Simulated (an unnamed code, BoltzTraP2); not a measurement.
**Band extrema and thermoelectric coefficients of LiCuBr2 (invented, CuAu-ordered zincblende type)**

Aim: where do the bands of LiCuBr2 (invented, CuAu-ordered zincblende type) have their extrema, how heavy are electrons and holes, and what Seebeck coefficient follows?

Program: the unnamed code. Level of theory: DFT PBEsol, scalar-relativistic, plane waves, PAW. Results are calculated unless marked as measured.

## 1. The structure

It takes space group P-4m2 (No. 115, tetragonal). Conventional cell: a = 4.170 Å, b = 4.170 Å, c = 5.897 Å, α = 90.00°, β = 90.00°, γ = 90.00°. Nearest to Li lie 4 Br at 2.55 Å. Nearest to Cu lie 4 Br at 2.55 Å. Nearest to Br lie 2 Cu at 2.55 Å and 2 Li at 2.55 Å. Farther neighbours and most contacts between anions are not listed.

## 2. A first look on a coarse mesh

A coarse mesh with broad smearing shows cheaply whether there is a gap and how far the cell is from rest. The later settings follow from it.

File input.yaml:

```yaml
crystal:
  lattice:
    - [4.16968, 0.0, 0.0]
    - [0.0, 4.16968, 0.0]
    - [0.0, 0.0, 5.89682]
  atoms:
    - { symbol: Li, position: [0.0, 0.0, 0.0] }
    - { symbol: Cu, position: [0.5, 0.5, 0.5] }
    - { symbol: Br, position: [0.0, 0.5, 0.25] }
    - { symbol: Br, position: [0.5, 0.0, 0.75] }
kpoints:
  mp_grid: { grid: [4, 4, 4] }
hamiltonian:
  xc: pbesol
scf:
  occupations: { method: gaussian, width: 0.1 }
output:
  forces: true
  stress: true
  eigenvalues: true
```

Started as:

```console
$ dft run input.yaml --threads 2 --pin off --max-ram 5120MiB --backend cpu --events-out ev --progress --plain --runs-dir out
```

Numbers of over 12 decimals in the logs are rounded to 6 here.

The log of the run:

```text
Engine: dft, aarch64-unknown-linux-gnu
Pseudopotentials: kind: paw
Pseudopotential: Li, paw, valence charge 3, recommended cutoff 420 eV (normal), Li.paw
Pseudopotential: Cu, paw, valence charge 19, recommended cutoff 420 eV (normal), Cu.paw
Pseudopotential: Br, paw, valence charge 7, recommended cutoff 420 eV (normal), Br.paw
Functional definition: PBEsol
  exchange = pbesol_x
  correlation = pbesol_c
Crystal: 4 atoms, lattice volume = 102.523 Å³
Basis set: ecut = 420 eV, 1963 PW (Γ), exchange–correlation on 60×60×80 points (8 copies of the dense FFT grid, shifted against one another)
Bands: 22, of which v1, the nominal top of the filled ones, is band 18 counted from 1 (17 counted from 0)
Symmetry: 8 space group operations
Space group: P-4m2 (ITA 115), of the structure as read, at distance tolerance 4.7e-5 Å
k-points: 18 of 64 (time reversal used)
Non-local potential: Li, projectors of the file, l = 0: 3, l = 1: 2, l = 2: 1
Non-local potential: Cu, projectors of the file, l = 0: 3, l = 1: 2, l = 2: 3, l = 3: 1
Non-local potential: Br, projectors of the file, l = 0: 2, l = 1: 2, l = 2: 2
PAW form: soft (Blöchl's): semilocal exchange-correlation on the pseudo side does not see the compensation charge
PAW frozen core: Cu, regenerated for the run's functional, and the local potential with it (the file was generated under x = pbe(κ = 0.804, μ = 0.219515), c = pbe(β = 0.066725))
PAW frozen core: Br, regenerated for the run's functional, and the local potential with it (the file was generated under x = pbe(κ = 0.804, μ = 0.219515), c = pbe(β = 0.066725))
PAW one-centre angular grid: Li, 110 points (default); XC on 64 Gauss nodes
PAW one-centre angular grid: Cu, 590 points (default); XC on 64 Gauss nodes
PAW one-centre angular grid: Br, 110 points (default); XC on 64 Gauss nodes
Initial density: superposition of atomic densities (neutral atoms: chi_scale 0, normalization atom), corrected by the library's trained network
Initial wavefunctions: pseudopotential atomic-orbital guess
Functional: x = pbesol(κ = 0.804, μ = 0.123457), c = pbesol(β = 0.046)
SCF iter   1: F=—  HF=-12268.030239 eV  |F-HF|=—  |Δ(HF+E_count)|=         —  Δρ=5.43e-3  dr2=1.78e-2  ethr=1.77e-3  ⟨swp⟩=6.1  Hψ=1886  notcnv=0
preconditioner: auto → Resta (q_TF=auto, 2.292 Å⁻¹)  ε∞=5.2  [insulator: Δε(μ)=1.290 eV  Ē_g=9.077 eV  σ=0.100 eV  W_gap=1.00  n_scr=20 (ndim 8)  ℏωp=18.7 eV  f_vac=0.115  D(μ)=0.00/eV (n_scr^D=0)  ε∞_Penn≈5.2]
SCF iter   2: F=—  HF=-12268.029741 eV  |F-HF|=—  |Δ(HF+E_count)|=   4.98e-4  Δρ=4.00e-3  dr2=1.15e-2  ethr=4.95e-5  ⟨swp⟩=2.0  Hψ=919  notcnv=0
SCF iter   3: F=—  HF=-12268.026426 eV  |F-HF|=—  |Δ(HF+E_count)|=   3.32e-3  Δρ=1.11e-3  dr2=1.37e-3  ethr=3.20e-5  ⟨swp⟩=2.5  Hψ=606  notcnv=0
SCF iter   4: F=—  HF=-12268.026272 eV  |F-HF|=—  |Δ(HF+E_count)|=   1.54e-4  Δρ=2.16e-4  dr2=6.63e-5  ethr=3.80e-6  ⟨swp⟩=2.1  Hψ=619  notcnv=0
SCF iter   5: F=—  HF=-12268.026329 eV  |F-HF|=—  |Δ(HF+E_count)|=   5.72e-5  Δρ=7.37e-5  dr2=1.25e-5  ethr=1.84e-7  ⟨swp⟩=2.3  Hψ=594  notcnv=0
SCF iter   6: F=—  HF=-12268.026338 eV  |F-HF|=—  |Δ(HF+E_count)|=   9.24e-6  Δρ=3.30e-5  dr2=9.53e-7  ethr=3.47e-8  ⟨swp⟩=2.0  Hψ=593  notcnv=0
SCF iter   7: F=-12268.026340 eV  HF=-12268.026340 eV  |F-HF|=6.02e-8  |Δ(HF+E_count)|=   1.43e-6  Δρ=8.48e-6  dr2=7.45e-8  ethr=2.78e-10  ⟨swp⟩=4.3  Hψ=1952  notcnv=0
SCF 1 converged in 7 iterations: F = -12268.026340 eV  dr2 = 7.45e-8
  greatest PAW one-centre occupation: 1.000 electrons in one spin orbital (limit 2), on the Cu atom at site 1 (counted from 0), in its partial waves of l = 0
SCF converged after 7 iterations
Free energy (F): -12268.026340 eV
Harris-Foulkes:  -12268.026340 eV  (|F-HF|=6.02e-8)
Internal energy: -12268.026340 eV  (E = F + TS)
E sigma→0 (E₀):  -12268.026340 eV
Fermi energy:    4.309552 eV
--- Per-component energies (eV) ---
  E_band       = -695.988712
  E_kinetic    = 587.839423
  E_local      = -7305.389763  (includes V_loc(G=0)·N_el)
  E_nonlocal   = 518.642686
  E_hartree    = 3175.523081
  E_xc         = -618.921649
  E_vxc        = -331.879075  (∫ρ·V_xc dr)
  E_paw        = -6068.843230  (= ΣΔE_a)
  E_vpaw       = -516.272537  (= ΣTr[D̂ρ^β])
  E_aug_tail   = 0.000290  (compensation charges beyond the density's cutoff)
  E_ewald      = -2557.267922
  E_core_change = 0.390743  (= ΣΔE_core)
  E_smearing   = -0.000000  (= −TS)
  E_closure    = -0.000000  (closes the sum)
  Σ components = -12268.026340   (vs F -12268.026340, Δ=0.00e0)
--- Forces (eV/Å), atoms counted from 1 ---
  atom   1  Li    -0.00000000     0.00000000     0.00000000
  atom   2  Cu     0.00000000     0.00000000     0.00000000
  atom   3  Br     0.00000000     0.00000000     0.50472123
  atom   4  Br     0.00000000     0.00000000    -0.50472123
  max |Σ_I F_I| component: 1.82e-17 eV/Å
--- Stress (GPa, compression-positive) ---
       -3.223798       0.000000      -0.000000
        0.000000      -3.223798       0.000000
       -0.000000       0.000000      -3.516093
  P = ⅓ Tr σ = -3.3212 GPa (-33.212 kbar)
--- Band table (eV; the first three rows and the last of 18) ---
  k-point 0: bands = [... 14 lower, 2.8212, 3.4641, 3.6237, 3.6237, 4.9904, 7.0539, 8.7920, 10.0694]
  k-point 1: bands = [... 14 lower, 2.8215, 3.3684, 3.5665, 3.5665, 5.6981, 7.2279, 8.7215, 9.9122]
  k-point 2: bands = [... 14 lower, 2.8218, 3.3304, 3.5103, 3.5103, 6.6089, 7.2996, 8.4308, 9.9586]
  k-point 17: bands = [... 14 lower, 2.8227, 2.8574, 2.9629, 3.0658, 8.5280, 8.6790, 8.6790, 10.4618]
```

Run time: 3.9 s. Hardware: 2 threads of Arm Neoverse N1, shared host; peak memory 0.32 GiB; 6.9 s of CPU time.

In the SCF lines HF is the Harris–Foulkes energy and dr2 the Hartree energy of the density residual, in eV; the loop may stop once dr2 is under the threshold and the program's other checks hold. Hψ counts applications of the Hamiltonian.

A gap read on the k-mesh alone can miss the band edges.

Numbers from this step:

- free energy: -12268.0263 eV
- pressure: -3.321 GPa
- energy per atom: -3067.0066 eV
- volume per atom: 25.63 Å³
- VBM k: 0, 0, 0
- CBM k: 0, 0, 0
- gap on the ground-state mesh: 1.367 eV
- direct gap on the ground-state mesh: 1.367 eV

Force by atom:

| atom | x (eV/Å) | y (eV/Å) | z (eV/Å) | size |
| --- | --- | --- | --- | --- |
| Li1 | 0.000 | 0.000 | 0.000 | 0.000 |
| Cu2 | 0.000 | 0.000 | 0.000 | 0.000 |
| Br3 | 0.000 | 0.000 | 0.505 | 0.505 |
| Br4 | 0.000 | 0.000 | -0.505 | 0.505 |

The cell starts stretched (-3.3 GPa), and the mesh shows a gap of 1.37 eV.

## 3. Relaxing the structure

Gaps and masses hang on the geometry, which is therefore relaxed at this level first.

input.yaml, the sections that differ from step 2:

```yaml
kpoints:
  mp_grid: { grid: [8, 8, 6] }
scf:
  occupations: { method: gaussian, width: 0.02 }
relax:
  adjacent_minimum: "off"
  f_tol: 0.005
  max_steps: 80
  cell: { stress_tol: 0.05 }
# crystal, hamiltonian, output: as in step 2
```

The log of the run:

```text
[...]
Crystal: 4 atoms, lattice volume = 102.523 Å³
Basis set: ecut = 420 eV, 1963 PW (Γ), exchange–correlation on 60×60×80 points (8 copies of the dense FFT grid, shifted against one another)
Bands: 22, of which v1, the nominal top of the filled ones, is band 18 counted from 1 (17 counted from 0)
Symmetry: 8 space group operations
[...]
k-points: 60 of 384 (time reversal used)
[...]
SCF iter   1: F=—  HF=-12268.036403 eV  |F-HF|=—  |Δ(HF+E_count)|=         —  Δρ=5.48e-3  dr2=1.84e-2  ethr=1.77e-3  ⟨swp⟩=7.0  Hψ=6625  notcnv=0
[...]
SCF iter   7: F=-12268.032805 eV  HF=-12268.032805 eV  |F-HF|=5.52e-8  |Δ(HF+E_count)|=   1.39e-6  Δρ=9.57e-6  dr2=9.29e-8  ethr=2.78e-10  ⟨swp⟩=7.0  Hψ=6592  notcnv=0
SCF 1 converged in 7 iterations: F = -12268.032805 eV  dr2 = 9.29e-8
[...]
relax step   1: F+E_penalty+E_count = -12268.03280487 eV  Δ(F+E_penalty+E_count) = +0.000e0 eV  max|allowed force component| = 5.110e-1 eV/Å  Δτ_max = 0.0000 Å  P = -3.351 GPa  Ω = 102.523 Å³  (7 SCF iters, dr2 threshold 1.00e-7 eV, accepted)
Crystal: 4 atoms, lattice volume = 95.432 Å³
Basis set: ecut = 420 eV, 1875 PW (Γ), exchange–correlation on 60×60×80 points (8 copies of the dense FFT grid, shifted against one another)
[...]
iter 1 solved again at ethr=2.21e-5 eV; its pass at ethr=3.10e-3 eV (dr2=7.97e-3 eV) is discarded
[...]
SCF iter   6: F=-12268.181529 eV  HF=-12268.181529 eV  |F-HF|=1.49e-7  |Δ(HF+E_count)|=   8.61e-6  Δρ=1.61e-5  dr2=3.14e-7  ethr=1.11e-9  ⟨swp⟩=5.0  Hψ=6661  notcnv=0
SCF 2 converged in 6 iterations: F = -12268.181529 eV  dr2 = 3.14e-7
relax step   2: F+E_penalty+E_count = -12268.18152907 eV  Δ(F+E_penalty+E_count) = -1.487e-1 eV  max|allowed force component| = 1.280e-1 eV/Å  Δτ_max = 0.0601 Å  P = -1.306 GPa  Ω = 95.432 Å³  energy of the carried Pulay correction = +1.281e-3 eV  (6 SCF iters, dr2 threshold 4.00e-7 eV, accepted)
Crystal: 4 atoms, lattice volume = 90.878 Å³
Basis set: ecut = 420 eV, 1787 PW (Γ), exchange–correlation on 60×60×80 points (8 copies of the dense FFT grid, shifted against one another)
[...]
SCF iter   6: F=-12268.196545 eV  HF=-12268.196545 eV  |F-HF|=1.07e-7  |Δ(HF+E_count)|=   3.14e-6  Δρ=1.37e-5  dr2=9.15e-8  ethr=1.11e-9  ⟨swp⟩=4.4  Hψ=6077  notcnv=0
SCF 3 converged in 6 iterations: F = -12268.196545 eV  dr2 = 9.15e-8
relax step   3: F+E_penalty+E_count = -12268.19654548 eV  Δ(F+E_penalty+E_count) = -1.502e-2 eV  max|allowed force component| = 5.625e-2 eV/Å  Δτ_max = 0.0097 Å  P = +0.459 GPa  Ω = 90.878 Å³  energy of the carried Pulay correction = +2.153e-3 eV  (6 SCF iters, dr2 threshold 4.00e-7 eV, accepted)
[...]
relax step   4: F+E_penalty+E_count = -12268.19799961 eV  Δ(F+E_penalty+E_count) = -1.454e-3 eV  max|allowed force component| = 6.882e-3 eV/Å  Δτ_max = 0.0050 Å  P = -0.033 GPa  Ω = 91.947 Å³  energy of the carried Pulay correction = +1.945e-3 eV  (5 SCF iters, dr2 threshold 4.00e-7 eV, accepted)
[...]
relax step   5: F+E_penalty+E_count = -12268.19805765 eV  Δ(F+E_penalty+E_count) = -5.804e-5 eV  max|allowed force component| = 9.357e-4 eV/Å  Δτ_max = 0.0007 Å  P = -0.010 GPa  Ω = 91.902 Å³  energy of the carried Pulay correction = +1.954e-3 eV  (5 SCF iters, dr2 threshold 1.14e-8 eV, accepted)
Basis set: ecut = 420 eV, 1811 PW (Γ), exchange–correlation on 54×54×80 points (8 copies of the dense FFT grid, shifted against one another)
[...]
SCF iter   7: F=-12268.195707 eV  HF=-12268.195707 eV  |F-HF|=3.64e-12  |Δ(HF+E_count)|=  7.82e-11  Δρ=5.17e-8  dr2=4.55e-12  ethr=1.00e-12  ⟨swp⟩=5.0  Hψ=4915  notcnv=0
SCF 6 converged in 7 iterations: F = -12268.195707 eV  dr2 = 4.55e-12
relax step   6: F+E_penalty+E_count = -12268.19570658 eV  Δ(F+E_penalty+E_count) = +2.351e-3 eV  max|allowed force component| = 8.369e-4 eV/Å  Δτ_max = 0.0000 Å  P = -0.002 GPa  Ω = 91.902 Å³  stress off target by 1.70e-2 GPa  SCF on the basis re-selected at this cell (its energy is not comparable with the rows above)  (7 SCF iters)
basis re-selected at this cell: Δ(F+E_penalty+E_count) = +2.351e-3 eV, ΔP = +0.007 GPa vs the last step (what re-selecting the basis moved, of the pressure what is left beyond the Pulay correction that the steps carried, after the strain that the cell walked since its last selection, with what the two solves' SCF thresholds leave and, on support functions, any second-order correction that the steps lacked; it is no measure of the basis error at this ecutwfc). The dense FFT grid was sized anew with the basis: this SCF ran on 27×27×40 points, the steps before it on 30×30×40, so part of this shift can come from that change (see relax.cell in the input reference). [rest of the remark cut]
SCF converged after 7 iterations
Free energy (F): -12268.195707 eV
[...]
Internal energy: -12268.195707 eV  (E = F + TS)
E sigma→0 (E₀):  -12268.195707 eV
Fermi energy:    5.518564 eV
[...]
--- Forces (eV/Å), atoms counted from 1 ---
  atom   1  Li     0.00000000     0.00000000    -0.00000000
  atom   2  Cu     0.00000000     0.00000000     0.00000000
  atom   3  Br    -0.00000000    -0.00000000     0.00083685
  atom   4  Br    -0.00000000    -0.00000000    -0.00083685
  max |Σ_I F_I| component: 5.55e-17 eV/Å
--- Stress (GPa, compression-positive) ---
        0.005381       0.000000      -0.000000
        0.000000       0.005381       0.000000
       -0.000000       0.000000      -0.016966
  P = ⅓ Tr σ = -0.0021 GPa (-0.021 kbar)
--- Band table (eV; the first three rows and the last of 60) ---
  k-point 0: bands = [... 14 lower, 3.6077, 4.5698, 4.6911, 4.6911, 6.3459, 7.9512, 9.8143, 11.1923]
  k-point 1: bands = [... 14 lower, 3.6005, 4.4716, 4.6497, 4.6497, 6.7486, 8.0739, 9.8080, 11.1289]
  k-point 2: bands = [... 14 lower, 3.5859, 4.3651, 4.5686, 4.5686, 7.5789, 8.3555, 9.6796, 11.0966]
  k-point 59: bands = [... 14 lower, 3.5291, 3.5764, 3.7464, 3.9372, 9.8269, 9.8269, 10.5357, 11.9017]
--- Relaxed structure (5 steps of the walk, 5 accepted, 1 SCFs on fresh bases) ---
  F+E_penalty+E_count = -12268.19570658 eV   max|allowed force component| = 8.369e-4 eV/Å   (the final SCF, on the basis selected at the relaxed cell)
  cell:  # Å, volume = 91.9020 Å³
    - [4.032087, 0, 0]
    - [0, 4.032087, 0.0]
    - [0, 0.0, 5.652822]
  atoms:
    - { symbol: Li, position: [0, 0, 0] }
    - { symbol: Cu, position: [0.5, 0.5, 0.5] }
    - { symbol: Br, position: [0, 0.5, 0.261094] }
    - { symbol: Br, position: [0.5, 0, 0.738906] }
```

Wall time 73 s (2 threads); peak memory 0.43 GiB.

Step by step:

| step | energy less that of the first step (eV) | largest force component (eV/Å) | pressure (GPa) | volume (Å³) |
| --- | --- | --- | --- | --- |
| 1 | 0.0000 | 0.5110 | -3.35 | 102.52 |
| 2 | -0.1487 | 0.1280 | -1.31 | 95.43 |
| 3 | -0.1637 | 0.0562 | 0.46 | 90.88 |
| 4 | -0.1652 | 0.0069 | -0.03 | 91.95 |
| 5 | -0.1653 | 0.0009 | -0.01 | 91.90 |
| 6* | -0.1629 | 0.0008 | 0.00 | 91.90 |

Relaxation steps marked * repeat the geometry before them on a plane-wave basis chosen anew for their cell, so energy and pressure can jump there.

The run keeps the 8 symmetry operations that it works with, so distortions that break them were not tested.

| conventional cell, symmetrised | before | after | change |
| --- | --- | --- | --- |
| a (Å) | 4.170 | 4.032 | -3.3 % |
| b (Å) | 4.170 | 4.032 | -3.3 % |
| c (Å) | 5.897 | 5.653 | -4.1 % |
| volume (Å³/atom) | 25.63 | 22.98 | -10.4 % |

The atoms that moved most (Å, as changes of fractional coordinates times the final cell):

| atom | dx | dy | dz | length |
| --- | --- | --- | --- | --- |
| Br3 | 0.000 | 0.000 | 0.063 | 0.063 |
| Br4 | 0.000 | 0.000 | -0.063 | 0.063 |

The relaxed structure:

```cif
data_structure
_symmetry_space_group_name_H-M 'P 1'
_symmetry_Int_Tables_number 1
_cell_length_a 4.0321
_cell_length_b 4.0321
_cell_length_c 5.6528
_cell_angle_alpha 90.000
_cell_angle_beta 90.000
_cell_angle_gamma 90.000
_cell_volume 91.90
loop_
_atom_site_label
_atom_site_type_symbol
_atom_site_fract_x
_atom_site_fract_y
_atom_site_fract_z
_atom_site_occupancy
Li1 Li 0.00000 0.00000 0.00000 1
Cu2 Cu 0.50000 0.50000 0.50000 1
Br3 Br 0.00000 0.50000 0.26109 1
Br4 Br 0.50000 0.00000 0.73891 1
```

This step gave:

```yaml
free_energy: -12268.1957 eV
pressure: -0.002068 GPa
energy_per_atom: -3067.0489 eV
volume_per_atom: 22.98 Å³
gap_on_the_ground_state_mesh: 1.655 eV
direct_gap_on_the_ground_state_mesh: 1.655 eV
```

The relaxation ends with a largest force component of 8.4e-4 eV/Å and a pressure of 0.00 GPa.

## 4. Relaxation

This relaxation starts from the cell in which the run before ended, with a plane-wave basis chosen for that cell.

input.yaml, the sections that differ from step 3:

```yaml
crystal:
  lattice:
    - [4.0320866553, 0.0, 0.0]
    - [0.0, 4.0320866553, 0.0]
    - [0.0, 0.0, 5.6528217924]
  atoms:
    - { symbol: Li, position: [0.0, 0.0, 0.0] }
    - { symbol: Cu, position: [0.5, 0.5, 0.5] }
    - { symbol: Br, position: [0.0, 0.5, 0.2610941392] }
    - { symbol: Br, position: [0.5, 0.0, 0.7389058608] }
# kpoints, hamiltonian, scf, output, relax: as in step 3
```

The log of the run:

```text
[...]
Crystal: 4 atoms, lattice volume = 91.902 Å³
Basis set: ecut = 420 eV, 1811 PW (Γ), exchange–correlation on 54×54×80 points (8 copies of the dense FFT grid, shifted against one another)
Bands: 22, of which v1, the nominal top of the filled ones, is band 18 counted from 1 (17 counted from 0)
Symmetry: 8 space group operations
[...]
k-points: 60 of 384 (time reversal used)
[...]
--- Relaxed structure (1 steps of the walk, 1 accepted, 1 SCFs on fresh bases) ---
[...]
cell:  # Å, volume = 91.9020 Å³
    - [4.0320866553, 0.0, 0.0]
    - [0.0, 4.0320866553, 0.0]
    - [0.0, 0.0, 5.6528217924]
  atoms:
    - { symbol: Li, position: [0.0, 0.0, 0.0] }
    - { symbol: Cu, position: [0.5, 0.5, 0.5] }
    - { symbol: Br, position: [0.0, 0.5, 0.261094] }
    - { symbol: Br, position: [0.5, 0.0, 0.738906] }
[key lines of the parts left out:]
SCF converged after 6 iterations
Free energy (F): -12268.195707 eV
Fermi energy:    5.518566 eV
P = ⅓ Tr σ = -0.0021 GPa (-0.021 kbar)
```

Wall time 26 s (2 threads); peak memory 0.4 GiB.

Little changed from the start: no atom moved by 0.005 Å and no cell edge by 0.1 %.

Numbers from this step:

```
pressure : -0.002073 GPa
```

## 5. Tighter thresholds

The runs that follow take small differences, which need a base closer to rest than an ordinary relaxation gives.

input.yaml: that of step 4 with these lines changed.

```diff
@@ -15,3 +15,3 @@
 scf:
-  occupations: { method: gaussian, width: 0.02 }
+  occupations: { method: fixed }
 output:
@@ -22,4 +22,4 @@
   adjacent_minimum: "off"
-  f_tol: 0.005
-  max_steps: 80
-  cell: { stress_tol: 0.05 }
+  f_tol: 0.001
+  max_steps: 60
+  cell: { stress_tol: 0.01 }
```

The log of the run:

```text
[...]
Crystal: 4 atoms, lattice volume = 91.902 Å³
Basis set: ecut = 420 eV, 1811 PW (Γ), exchange–correlation on 54×54×80 points (8 copies of the dense FFT grid, shifted against one another)
Bands: 22, of which v1, the nominal top of the filled ones, is band 18 counted from 1 (17 counted from 0)
Symmetry: 8 space group operations
[...]
k-points: 60 of 384 (time reversal used)
[...]
--- Relaxed structure (3 steps of the walk, 3 accepted, 1 SCFs on fresh bases) ---
[...]
cell:  # Å, volume = 91.8884 Å³
    - [4.034569, 0.0, 0]
    - [0.0, 4.034569, 0.0]
    - [0, 0.0, 5.645032]
  atoms:
    - { symbol: Li, position: [0, 0.0, 0] }
    - { symbol: Cu, position: [0.5, 0.5, 0.500000] }
    - { symbol: Br, position: [0, 0.5, 0.261105] }
    - { symbol: Br, position: [0.5, 0.0, 0.738895] }
[key lines of the parts left out:]
SCF converged after 6 iterations
Free energy (F): -12268.195717 eV
Fermi energy:    4.691189 eV
P = ⅓ Tr σ = 0.0023 GPa (0.023 kbar)
```

Run time: 46 s. Hardware: 2 threads; peak memory 0.4 GiB; 91 s of CPU time.

The steps of the relaxation:

| step | energy less that of the first step (eV) | largest force component (eV/Å) | pressure (GPa) | volume (Å³) |
| --- | --- | --- | --- | --- |
| 1 | 0.0000 | 0.0008 | 0.00 | 91.90 |
| 2 | 0.0000 | 0.0003 | 0.00 | 91.90 |
| 3 | 0.0000 | 0.0004 | 0.00 | 91.89 |
| 4* | 0.0000 | 0.0004 | 0.00 | 91.89 |

Relaxation steps marked * repeat the geometry before them on a plane-wave basis chosen anew for their cell, so energy and pressure can jump there.

Forces are held to the 8 operations that the run works with; a distortion that breaks them can't arise in this run.

| conventional cell, symmetrised | before | after | change |
| --- | --- | --- | --- |
| a (Å) | 4.032 | 4.035 | +0.1 % |
| b (Å) | 4.032 | 4.035 | +0.1 % |
| c (Å) | 5.653 | 5.645 | -0.1 % |
| volume (Å³/atom) | 22.98 | 22.97 | -0.0 % |

This step gave:

```yaml
pressure: 0.002295 GPa
volume_per_atom: 22.97 Å³
gap_on_the_ground_state_mesh: 1.656 eV
direct_gap_on_the_ground_state_mesh: 1.656 eV
```

(Part 1 of 3 ends here.)

[Launcher and loader lines and one remark on files are left out of these logs.]

[Logs are printed without paths, hosts, clocks, repeated set-up lines and the standing remarks that a program may print on its own settings, such as how far it seeks lower states.]

[Hosts, paths, dates, database ids (printed as entryN), source tags and the programs' standing remarks are cut or masked in the printed files.]
